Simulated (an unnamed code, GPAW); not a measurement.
# STM contrast on 1T-TiSSe monolayer

What would a tunnelling microscope show on 1T-TiSSe monolayer?

Calculated with GPAW 26.7.0 and the unnamed code; unnamed-code plane waves; layer without images along its normal, relaxation of atoms and in-plane cell, in the first sound run; inputs show where later runs differ.

### 1. Set-up

The cell holds 3 atoms: 1 Se, 1 Ti and 1 S. Cell: a = 3.475 Å, b = 3.475 Å, c = 19.255 Å, α = 90.0°, β = 90.0°, γ = 120.0°. Vacuum lies along c.

### 2. Relaxation

The atoms are relaxed first, since the surface dipole, and with it the work function, follows the positions of the outer layers.

input.yaml

```yaml
crystal:
  lattice:
    - [3.475, 0.0, 0.0]
    - [-1.7375, 3.0094382782, 0.0]
    - [0.0, 0.0, 19.2548114519]
  atoms:
    - { symbol: Se, position: [0.6666666667, 0.3333333333, 0.4154805681] }
    - { symbol: Ti, position: [0.0, 0.0, 0.5061870938] }
    - { symbol: S, position: [0.3333333333, 0.6666666667, 0.5845194319] }
  periodic: [true, true, false]
kpoints:
  mp_grid: { grid: [9, 9, 1] }
hamiltonian:
  xc: pbe
scf:
  occupations: { method: fermi_dirac, width: 0.05 }
relax:
  f_tol: 0.01
  max_steps: 90
  cell: {}
```

Started as:

```
dft run input.yaml --threads 4 --pin off --max-ram 8192MiB --backend cpu --events-out ev --progress --plain --runs-dir out
```

Numbers of over 12 decimals in the logs are rounded to 6 here.

The log of the run:

```text
Warning: crystal.periodic: the lattice vector that does not repeat stood 0.000° off the slab's normal, 19.255 Å along it as the deck builds it. The run solves the slab on a vector along the normal, 30.310 Å long, with every atom where it was (on the deck's vector they left 16.00 Å outside them, and the widest stretch free of ions among them is 1.75 Å). A fractional position that the run reports is one of the run's ce [...]
crystal.periodic: the lattice vector that does not repeat stood 0.000° off the slab's normal, 19.255 Å along it as the deck builds it. The run solves the slab on a vector along the normal, 30.310 Å long, with every atom where it was (on the deck's vector they left 16.00 Å outside them, and the widest stretch free of ions among them is 1.75 Å). A fractional position that the run reports is one of the run's cell, which [...]
Engine: dft, aarch64-unknown-linux-gnu
Pseudopotentials: kind: paw
Pseudopotential: Se, paw, valence charge 16, recommended cutoff 420 eV (normal), Se.paw
Pseudopotential: Ti, paw, valence charge 12, recommended cutoff 420 eV (normal), Ti.paw
Pseudopotential: S, paw, valence charge 6, recommended cutoff 420 eV (normal), S.paw
Functional definition: PBE
  parameter kappa = 0.804
  parameter beta = 0.066725
  exchange = pbe_x(kappa = kappa, mu = beta*pi^2/3)
  correlation = pbe_c(beta = beta)
Crystal: 3 atoms, lattice volume = 316.972 Å³
Basis set: ecut = 420 eV, 6179 PW (Γ), exchange–correlation on 48×48×432 points (8 copies of the dense FFT grid, shifted against one another)
Bands: 21, of which v1, the nominal top of the filled ones, is band 17 counted from 1 (16 counted from 0)
Symmetry: 6 space group operations
Space group: P3m1 (ITA 156), of the structure as read, at distance tolerance 6.8e-5 Å
k-points: 12 of 81 (time reversal used)
Non-local potential: Se, projectors of the file, l = 0: 2, l = 1: 2, l = 2: 3, l = 3: 1
Non-local potential: Ti, projectors of the file, l = 0: 3, l = 1: 2, l = 2: 3, l = 3: 1
Non-local potential: S, projectors of the file, l = 0: 2, l = 1: 2, l = 2: 2
PAW form: soft (Blöchl's): semilocal exchange-correlation on the pseudo side does not see the compensation charge
PAW one-centre angular grid: Se, 590 points (default); XC on 64 Gauss nodes
PAW one-centre angular grid: Ti, 590 points (default); XC on 64 Gauss nodes
PAW one-centre angular grid: S, 110 points (default); XC on 64 Gauss nodes
Initial density: superposition of atomic densities (neutral atoms: chi_scale 0, normalization atom), corrected by the library's trained network
Initial wavefunctions: pseudopotential atomic-orbital guess
Functional: x = pbe(κ = 0.804, μ = 0.219515), c = pbe(β = 0.066725)
SCF iter   1: F=—  HF=-8874.260844 eV  |F-HF|=—  |Δ(HF+E_count)|=         —  Δρ=1.96e-3  dr2=1.70e-1  ethr=1.77e-3  ⟨swp⟩=10.6  Hψ=1610  notcnv=0
preconditioner: auto → LDOS  [metal: Δε(μ)=0.079 eV  Ē_g=6.474 eV  σ=0.050 eV  W_gap=0.34  n_scr=18 (ndim 8)  ℏωp=8.3 eV  f_vac=0.768  D(μ)=1.31/eV (n_scr^D=8)  β→1.0]
SCF iter   2: F=—  HF=-8874.260800 eV  |F-HF|=—  |Δ(HF+E_count)|=   4.36e-5  Δρ=2.23e-3  dr2=1.61e-1  ethr=5.00e-4  ⟨swp⟩=2.8  Hψ=443  notcnv=0
SCF iter   3: F=—  HF=-8874.249096 eV  |F-HF|=—  |Δ(HF+E_count)|=   1.17e-2  Δρ=5.00e-4  dr2=5.04e-3  ethr=4.72e-4  ⟨swp⟩=2.1  Hψ=341  notcnv=0
SCF iter   4: F=—  HF=-8874.248665 eV  |F-HF|=—  |Δ(HF+E_count)|=   4.31e-4  Δρ=9.92e-5  dr2=5.40e-5  ethr=1.48e-5  ⟨swp⟩=2.7  Hψ=371  notcnv=0
SCF iter   5: F=—  HF=-8874.248785 eV  |F-HF|=—  |Δ(HF+E_count)|=   1.20e-4  Δρ=2.98e-5  dr2=1.97e-6  ethr=1.59e-7  ⟨swp⟩=3.4  Hψ=495  notcnv=0
SCF iter   6: F=—  HF=-8874.248791 eV  |F-HF|=—  |Δ(HF+E_count)|=   6.22e-6  Δρ=1.24e-5  dr2=7.77e-7  ethr=5.79e-9  ⟨swp⟩=2.9  Hψ=544  notcnv=0
SCF iter   7: F=-8874.248792 eV  HF=-8874.248792 eV  |F-HF|=7.76e-8  |Δ(HF+E_count)|=   5.56e-7  Δρ=2.51e-6  dr2=2.95e-8  ethr=2.94e-10  ⟨swp⟩=4.3  Hψ=1340  notcnv=0
SCF 1 converged in 7 iterations: F = -8874.248792 eV  dr2 = 2.95e-8
  greatest PAW one-centre occupation: 1.000 electrons in one spin orbital (limit 2), on the Se atom at site 0 (counted from 0), in its partial waves of l = 2
relax step   1: F+E_penalty+E_count = -8874.24879208 eV  Δ(F+E_penalty+E_count) = +0.000e0 eV  max|allowed force component| = 1.601e0 eV/Å  Δτ_max = 0.0000 Å  P = -2.949 N/m  Ω = 316.972 Å³  fix = [c, alpha, beta]  reactions: c -0.000 N/m  (7 SCF iters, dr2 threshold 1.00e-7 eV, accepted)
Crystal: 3 atoms, lattice volume = 317.246 Å³
Initial density: handed on by an earlier stage of this run
Initial wavefunctions: those handed on with the density
iter 1 solved again at ethr=8.35e-4 eV; its pass at ethr=3.10e-3 eV (dr2=2.84e-1 eV) is discarded
SCF iter   1: F=—  HF=-8874.473254 eV  |F-HF|=—  |Δ(HF+E_count)|=         —  Δρ=5.95e-3  dr2=2.93e-1  ethr=8.35e-4  ⟨swp⟩=1.8  Hψ=1853  notcnv=0
preconditioner: auto → LDOS  [insulator: Δε(μ)=0.474 eV  Ē_g=6.773 eV  σ=0.050 eV  W_gap=0.72  n_scr=18 (ndim 8)  ℏωp=8.3 eV  f_vac=0.782  D(μ)=0.75/eV (n_scr^D=6)  ε∞_Penn≈2.5  β→1.0]
SCF iter   2: F=—  HF=-8874.528880 eV  |F-HF|=—  |Δ(HF+E_count)|=   5.56e-2  Δρ=9.55e-3  dr2=7.95e-1  ethr=8.35e-4  ⟨swp⟩=3.7  Hψ=495  notcnv=0  recentre
SCF iter   3: F=—  HF=-8874.437378 eV  |F-HF|=—  |Δ(HF+E_count)|=   9.15e-2  Δρ=2.02e-3  dr2=3.72e-2  ethr=8.35e-4  ⟨swp⟩=3.1  Hψ=480  notcnv=0
SCF iter   4: F=—  HF=-8874.433386 eV  |F-HF|=—  |Δ(HF+E_count)|=   3.99e-3  Δρ=3.86e-4  dr2=8.38e-4  ethr=1.09e-4  ⟨swp⟩=2.6  Hψ=434  notcnv=0
SCF iter   5: F=—  HF=-8874.433480 eV  |F-HF|=—  |Δ(HF+E_count)|=   9.43e-5  Δρ=1.15e-4  dr2=6.03e-5  ethr=2.46e-6  ⟨swp⟩=3.5  Hψ=512  notcnv=0
SCF iter   6: F=—  HF=-8874.433579 eV  |F-HF|=—  |Δ(HF+E_count)|=   9.83e-5  Δρ=4.31e-5  dr2=3.36e-6  ethr=1.77e-7  ⟨swp⟩=3.1  Hψ=445  notcnv=0
SCF iter   7: F=—  HF=-8874.433583 eV  |F-HF|=—  |Δ(HF+E_count)|=   4.31e-6  Δρ=1.91e-5  dr2=1.36e-6  ethr=9.88e-9  ⟨swp⟩=3.1  Hψ=546  notcnv=0
SCF iter   8: F=-8874.433583 eV  HF=-8874.433583 eV  |F-HF|=1.80e-8  |Δ(HF+E_count)|=   8.28e-9  Δρ=6.54e-6  dr2=1.25e-7  ethr=8.82e-10  ⟨swp⟩=4.2  Hψ=1374  notcnv=0
SCF 2 converged in 8 iterations: F = -8874.433583 eV  dr2 = 1.25e-7
relax step   2: F+E_penalty+E_count = -8874.43358292 eV  Δ(F+E_penalty+E_count) = -1.848e-1 eV  max|allowed force component| = 8.321e-1 eV/Å  Δτ_max = 0.1949 Å  P = +1.008 N/m  Ω = 317.246 Å³  energy of the carried Pulay correction = -3.096e-6 eV  fix = [c, alpha, beta]  reactions: c +0.000 N/m  (8 SCF iters, dr2 threshold 3.00e-7 eV, accepted)
Crystal: 3 atoms, lattice volume = 316.858 Å³
iter 1 solved again at ethr=6.89e-5 eV; its pass at ethr=3.10e-3 eV (dr2=2.34e-2 eV) is discarded
SCF iter   1: F=—  HF=-8874.470281 eV  |F-HF|=—  |Δ(HF+E_count)|=         —  Δρ=1.88e-3  dr2=2.21e-2  ethr=6.89e-5  ⟨swp⟩=2.0  Hψ=1713  notcnv=0
preconditioner: auto → LDOS  [insulator: Δε(μ)=0.367 eV  Ē_g=6.835 eV  σ=0.050 eV  W_gap=0.70  n_scr=18 (ndim 8)  ℏωp=8.3 eV  f_vac=0.776  D(μ)=0.73/eV (n_scr^D=6)  ε∞_Penn≈2.5  β→1.0]
SCF iter   2: F=—  HF=-8874.481438 eV  |F-HF|=—  |Δ(HF+E_count)|=   1.12e-2  Δρ=3.68e-3  dr2=1.44e-1  ethr=6.50e-5  ⟨swp⟩=3.5  Hψ=521  notcnv=0  recentre
SCF iter   3: F=—  HF=-8874.468414 eV  |F-HF|=—  |Δ(HF+E_count)|=   1.30e-2  Δρ=9.78e-4  dr2=8.19e-3  ethr=6.50e-5  ⟨swp⟩=2.9  Hψ=419  notcnv=0
SCF iter   4: F=—  HF=-8874.467674 eV  |F-HF|=—  |Δ(HF+E_count)|=   7.39e-4  Δρ=1.88e-4  dr2=1.07e-4  ethr=2.41e-5  ⟨swp⟩=2.4  Hψ=382  notcnv=0
SCF iter   5: F=—  HF=-8874.467732 eV  |F-HF|=—  |Δ(HF+E_count)|=   5.81e-5  Δρ=4.56e-5  dr2=1.41e-5  ethr=3.14e-7  ⟨swp⟩=3.5  Hψ=518  notcnv=0
SCF iter   6: F=—  HF=-8874.467733 eV  |F-HF|=—  |Δ(HF+E_count)|=   6.25e-8  Δρ=1.68e-5  dr2=5.39e-7  ethr=4.14e-8  ⟨swp⟩=2.9  Hψ=417  notcnv=0
SCF iter   7: F=-8874.467734 eV  HF=-8874.467734 eV  |F-HF|=1.56e-7  |Δ(HF+E_count)|=   1.11e-6  Δρ=3.44e-6  dr2=2.85e-8  ethr=8.82e-10  ⟨swp⟩=6.8  Hψ=1101  notcnv=0
SCF 3 converged in 7 iterations: F = -8874.467734 eV  dr2 = 2.85e-8
relax step   3: F+E_penalty+E_count = -8874.46773382 eV  Δ(F+E_penalty+E_count) = -3.415e-2 eV  max|allowed force component| = 1.720e-1 eV/Å  Δτ_max = 0.0623 Å  P = -0.222 N/m  Ω = 316.858 Å³  energy of the carried Pulay correction = +1.284e-6 eV  fix = [c, alpha, beta]  reactions: c -0.000 N/m  (7 SCF iters, dr2 threshold 3.00e-7 eV, accepted)
[...]
relax step   4: F+E_penalty+E_count = -8874.46930981 eV  Δ(F+E_penalty+E_count) = -1.576e-3 eV  max|allowed force component| = 6.117e-2 eV/Å  Δτ_max = 0.0080 Å  P = -0.035 N/m  Ω = 316.613 Å³  energy of the carried Pulay correction = +4.064e-6 eV  fix = [c, alpha, beta]  reactions: c -0.000 N/m  (6 SCF iters, dr2 threshold 3.00e-7 eV, accepted)
[...]
relax step   5: F+E_penalty+E_count = -8874.46948499 eV  Δ(F+E_penalty+E_count) = -1.752e-4 eV  max|allowed force component| = 4.217e-3 eV/Å  Δτ_max = 0.0035 Å  P = +0.010 N/m  Ω = 316.672 Å³  energy of the carried Pulay correction = +3.392e-6 eV  fix = [c, alpha, beta]  reactions: c +0.000 N/m  (5 SCF iters, dr2 threshold 2.34e-7 eV, accepted)
Initial wavefunctions: pseudopotential atomic-orbital guess (no wavefunctions were taken with the density)
iter 1 solved again at ethr=9.54e-7 eV; its pass at ethr=3.10e-3 eV (dr2=3.24e-4 eV) is discarded
SCF iter   1: F=—  HF=-8874.469400 eV  |F-HF|=—  |Δ(HF+E_count)|=         —  Δρ=4.22e-6  dr2=4.97e-8  ethr=9.54e-7  ⟨swp⟩=5.0  Hψ=2562  notcnv=0
eigensolver tolerance schedule: the retry pair's looser diagonalisation over-reported the residual by 6517.96 of it (diagonalisation noise at an unbounded share of the residual, at the tolerance the schedule requests for it); recorded, not acted on — ethr = c·dr2/N_el stays at c = 1.0e-1
preconditioner: auto → LDOS  [insulator: Δε(μ)=0.360 eV  Ē_g=6.825 eV  σ=0.050 eV  W_gap=0.70  n_scr=18 (ndim 8)  ℏωp=8.3 eV  f_vac=0.777  D(μ)=0.73/eV (n_scr^D=6)  ε∞_Penn≈2.5  β→1.0]
SCF iter   2: F=—  HF=-8874.469480 eV  |F-HF|=—  |Δ(HF+E_count)|=   7.97e-5  Δρ=2.09e-6  dr2=1.61e-8  ethr=1.46e-10  ⟨swp⟩=4.9  Hψ=821  notcnv=0
SCF iter   3: F=—  HF=-8874.469480 eV  |F-HF|=—  |Δ(HF+E_count)|=   1.57e-8  Δρ=8.49e-7  dr2=6.29e-9  ethr=4.73e-11  ⟨swp⟩=3.6  Hψ=564  notcnv=0
SCF iter   4: F=—  HF=-8874.469480 eV  |F-HF|=—  |Δ(HF+E_count)|=   1.29e-8  Δρ=7.09e-7  dr2=1.03e-8  ethr=1.85e-11  ⟨swp⟩=2.5  Hψ=358  notcnv=0
SCF iter   5: F=—  HF=-8874.469480 eV  |F-HF|=—  |Δ(HF+E_count)|=  9.30e-10  Δρ=2.60e-7  dr2=1.24e-9  ethr=1.85e-11  ⟨swp⟩=2.3  Hψ=334  notcnv=0
SCF iter   6: F=—  HF=-8874.469480 eV  |F-HF|=—  |Δ(HF+E_count)|=  2.13e-10  Δρ=1.33e-7  dr2=2.35e-10  ethr=3.65e-12  ⟨swp⟩=2.0  Hψ=342  notcnv=0
SCF iter   7: F=-8874.469480 eV  HF=-8874.469480 eV  |F-HF|=1.40e-10  |Δ(HF+E_count)|=  1.35e-10  Δρ=3.50e-8  dr2=1.32e-11  ethr=1.00e-12  ⟨swp⟩=8.2  Hψ=1575  notcnv=0
SCF 6 converged in 7 iterations: F = -8874.469480 eV  dr2 = 1.32e-11
relax step   6: F+E_penalty+E_count = -8874.46947996 eV  Δ(F+E_penalty+E_count) = +5.029e-6 eV  max|allowed force component| = 4.218e-3 eV/Å  Δτ_max = 0.0000 Å  P = +0.011 N/m  Ω = 316.672 Å³  fix = [c, alpha, beta]  reactions: c +0.000 N/m  stress off target by 1.13e-2 N/m on what of the cell is left free  SCF on the basis re-selected at this cell (its energy is not comparable with the rows above)  (7 SCF iters)
basis re-selected at this cell: Δ(F+E_penalty+E_count) = +5.029e-6 eV, ΔP = +0.001 N/m vs the last step (what re-selecting the basis moved, of the pressure what is left beyond the Pulay correction that the steps carried, after the strain that the cell walked since its last selection, with what the two solves' SCF thresholds leave and, on support functions, any second-order correction that the steps lacked; it is no m [...]
SCF converged after 7 iterations
Free energy (F): -8874.469480 eV
Harris-Foulkes:  -8874.469480 eV  (|F-HF|=1.40e-10)
Internal energy: -8874.463637 eV  (E = F + TS)
E sigma→0 (E₀):  -8874.466558 eV
Entropy (-TS):   -0.005843 eV (-1.948 meV/atom)
Fermi energy:    -5.455328 eV
--- Per-component energies (eV) ---
  E_band       = -1059.685892
  E_kinetic    = 496.637086
  E_local      = -65146.831993  (includes V_loc(G=0)·N_el)
  E_nonlocal   = -561.123306
  E_hartree    = 32207.309197
  E_xc         = -299.310982
  E_vxc        = -308.180529  (∫ρ·V_xc dr)
  E_paw        = -3557.930287  (= ΣΔE_a)
  E_vpaw       = 45.194943  (= ΣTr[D̂ρ^β])
  E_aug_tail   = -0.000484  (compensation charges beyond the density's cutoff)
  E_ewald      = 27986.787132
  E_smearing   = -0.005843  (= −TS)
  E_closure    = 0.000000  (closes the sum)
  Σ components = -8874.469480   (vs F -8874.469480, Δ=0.00e0)
--- Forces (eV/Å), atoms counted from 1 ---
  atom   1  Se    -0.00000000     0.00000000     0.00281217
  atom   2  Ti    -0.00000000    -0.00000000    -0.00421858
  atom   3  S      0.00000000    -0.00000000     0.00140581
  max |Σ_I F_I| component: 5.99e-7 eV/Å
--- 2D stress c σ (N/m, compression-positive) ---
        0.011342      -0.000000       0.000000
       -0.000000       0.011342       0.000000
        0.000000       0.000000       0.000000
  P = ½ c Tr σ = 0.0113 N/m
--- Relaxed structure (5 steps of the walk, 5 accepted, 1 SCFs on fresh bases) ---
  F+E_penalty+E_count = -8874.46947996 eV   max|allowed force component| = 4.218e-3 eV/Å   (the final SCF, on the basis selected at the relaxed cell)
  cell:  # Å, volume = 316.6722 Å³
    - [3.473357, 0.0, 0]
    - [-1.736678, 3.008015, 0]
    - [0, 0, 30.309623]
  atoms:
    - { symbol: Se, position: [0.666667, 0.333333, 0.268413] }
    - { symbol: Ti, position: [6.208798651068958e-19, 0, 0.322121] }
    - { symbol: S, position: [0.333333, 0.666667, 0.366302] }
```

It took 13 s on 4 threads of Arm Neoverse V1, shared host; peak memory 0.59 GiB; 47 s of CPU time.

Step by step:

```csv
step,energy less that of the first step (eV),largest force component (eV/Å),volume (Å³)
1,0.0000,1.6008,316.97
2,-0.1848,0.8321,317.25
3,-0.2189,0.1720,316.86
4,-0.2205,0.0612,316.61
5,-0.2207,0.0042,316.67
6*,-0.2207,0.0042,316.67
```

Relaxation steps marked * repeat the geometry before them on a plane-wave basis chosen anew for their cell, so energy and pressure can jump there.

Forces are held to the 6 operations that the run works with; a distortion that breaks them can't arise in this run.

```csv
cell as run,before,after,change
a (Å),3.475,3.473,-0.0 %
b (Å),3.475,3.473,-0.0 %
```

The atoms that moved most (Å, along periodic axes as changes of fractional coordinates times the final cell, across vacuum about the mean position):

```csv
atom,dx,dy,dz,length
S3,0.000,0.000,-0.152,0.152
Se1,0.000,0.000,0.135,0.135
Ti2,0.000,0.000,0.017,0.017
```

Final coordinates:

```cif
data_structure
_symmetry_space_group_name_H-M 'P 1'
_symmetry_Int_Tables_number 1
_cell_length_a 3.4734
_cell_length_b 3.4734
_cell_length_c 30.3096
_cell_angle_alpha 90.000
_cell_angle_beta 90.000
_cell_angle_gamma 120.000
_cell_volume 316.67
loop_
_atom_site_label
_atom_site_type_symbol
_atom_site_fract_x
_atom_site_fract_y
_atom_site_fract_z
_atom_site_occupancy
Se1 Se 0.66667 0.33333 0.26841 1
Ti2 Ti 0.00000 0.00000 0.32212 1
S3 S 0.33333 0.66667 0.36630 1
```

This step gave:

- free energy: -8874.4695 eV
- smearing term TS: 0.005843 eV
- symmetry operations: 6

The relaxation lowered the energy of the cell by 0.221 eV.

(Continued in part 2 of 2.)

[Logs are printed without paths, hosts, clocks, repeated set-up lines and the standing remarks that a program may print on its own settings, such as how far it seeks lower states.]

[Hosts, paths, dates, database ids (printed as entryN), source tags and the programs' standing remarks are cut or masked in the printed files.]
